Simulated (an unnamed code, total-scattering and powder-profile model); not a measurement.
# A powder scan of SbMo2N

Simulated profile: kinematic lines, pseudo-Voigt shape with a Gaussian part from the instrument and a Lorentzian part 0.9λ/(D cos θ) + 4ε tan θ from the sample; no absorption or asymmetry.

Set-up: Cu Kα1 X-rays, λ = 1.5406 Å; 5° to 85° in steps of 0.02°; instrument width H² = U tan²θ + V tan θ + W with U = 0.0159, V = -0.00782, W = 0.00437 deg²; strongest peak 30000 counts, Poisson noise, background 5 % of it at low angle. The phase is pure SbMo2N. The structure is made up (other elements in a known structure type) and was relaxed with DFT (PBE) in that symmetry; it need not be stable. Peaks picked from the smoothed scan:

| 2θ (°) | height | FWHM (°) |
| --- | --- | --- |
| 28.547 | 2.7 | 0.068 |
| 30.931 | 26.1 | 0.068 |
| 31.766 | 1.7 | 0.068 |
| 34.166 | 0.7 | 0.062 |
| 37.871 | 100.0 | 0.069 |
| 43.411 | 12.5 | 0.071 |
| 54.252 | 10.5 | 0.076 |
| 55.015 | 19.7 | 0.074 |
| 60.964 | 1.2 | 0.085 |
| 63.140 | 1.0 | 0.076 |
| 64.458 | 2.2 | 0.080 |
| 68.730 | 10.8 | 0.087 |
| 72.554 | 10.4 | 0.090 |
| 75.978 | 6.4 | 0.095 |
| 80.928 | 1.9 | 0.106 |

Picked widths are read at half the prominence, so those of peaks with close neighbours or at the end of the range are artefacts.

**Task.** Index the well-separated peaks and refine the cell.

On hexagonal axes (1/d² = 4(h² + hk + k²)/(3a²) + l²/c²) the peaks free of neighbours at other d are 28.547° = 004, 30.931° = 100, 37.871° = 103, 43.411° = 006, 54.252° = 106, 55.015° = 110, 64.458° = 200, 68.730° = 203, 72.554° = 116, 75.978° = 109, 80.928° = 206. Least squares on the picked positions gives a = 3.3357 Å, c = 12.4970 Å, r.m.s. 0.0012° in 2θ. The other picked peaks are weak, overlap or lie at the end of the range, and are left out of the fit.

The simulation used a = 3.3356 Å, c = 12.4970 Å in P6_3/mmc, with an ideal sample; 19 lines above 0.2 % of the strongest lie in the range and 15 maxima were picked. The fitted edges miss the true ones by up to 0.0001 Å.

In the true structure no condition holds for general hkl: the lattice is primitive. Further conditions: hhl: l=2n (conditions on zones mark glide planes, those on rows screw axes). Absences alone leave P31c, P-31c, P6_3mc, P-62c and P6_3/mmc; intensities must choose among them.

Measured cost: 24 s on 4 threads of Intel Xeon Platinum 8375C at 2.90GHz (Ice Lake), shared host (unnamed code, cell relaxation, PBE, SbMo2N, 8 atoms, k-mesh 9×9×3, cutoff 420 eV).

[A formula made up here can match a known compound.]
